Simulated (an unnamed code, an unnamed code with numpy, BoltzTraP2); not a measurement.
Computed results, one entry a study.

```xyz
5
Lattice="4.867 0.000 0.000 0.000 4.867 0.000 0.000 0.000 4.867" Properties=species:S:1:pos:R:3 pbc="T T T" subject="KZnCl3 (invented, perovskite type): polar coupling, polarons and model mobilities" method="DFT PBEsol, scalar-relativistic, plane waves, PAW" program="unnamed code and the unnamed code with numpy post-processing" settings_of_one_run="cutoff 420 eV, 6×6×6 k-mesh, fixed occupations" cost="3 runs, 53 s in all on 4 threads of Intel Xeon Platinum 8259CL at 2.50GHz (Skylake/Cascade Lake), shared host (the runs of this entry)" notes="The structure was built from a prototype and need not be the compound’s stable phase. The continuum model cannot tell whether a carrier traps itself on a few atoms, as holes do in many halides and oxides. Two models stand side by side: the polaron model dresses the carrier and counts polar modes alone, while the relaxation-time model keeps the bare mass and adds acoustic and impurity scattering, so their mobilities need not agree. Hellwarth’s formula also reads low where kT is well under the phonon energy, by about 3kT/2ħω. These are closed-form models on parabolic, isotropic bands, good for trends. They leave out intervalley, optical deformation and piezoelectric scattering, so where polar coupling is weak the mobilities can be several times too high, for holes up to ten times. Semilocal functionals usually give gaps that are too small, and light masses that are too light along with them. The structure was built on a prototype and is not known to exist; its stability against other structures was not tested. Without spin–orbit coupling the valence top is threefold; the coupling would split off one band and change the heavy-hole masses." electron_polaron="α = 2.5, binding 71.9 meV, Hellwarth mobility (polar modes) 41 cm²/Vs at 300 K" hole_polaron="α = 10.8, binding 421 meV, Hellwarth mobility (polar modes) 0.138 cm²/Vs at 300 K" electron_mobility_model_300_k_1e17_cm_minus3="73.2 cm²/Vs" electron_hydrogenic_level="4.14 meV, effective-mass donor or acceptor, conductivity mass and static constant" electron_bohr_radius="64 Å"
K     0.000    0.000    0.000
Zn    2.433    2.433    2.433
Cl    2.433    2.433    0.000
Cl    2.433    0.000    2.433
Cl    0.000    2.433    2.433
```

[Launcher and loader lines and one remark on files are left out of these logs.]

[Logs are printed without paths, hosts, clocks, repeated set-up lines and the standing remarks that a program may print on its own settings, such as how far it seeks lower states.]

[Hosts, paths, dates, database ids (printed as entryN), source tags and the programs' standing remarks are cut or masked in the printed files.]
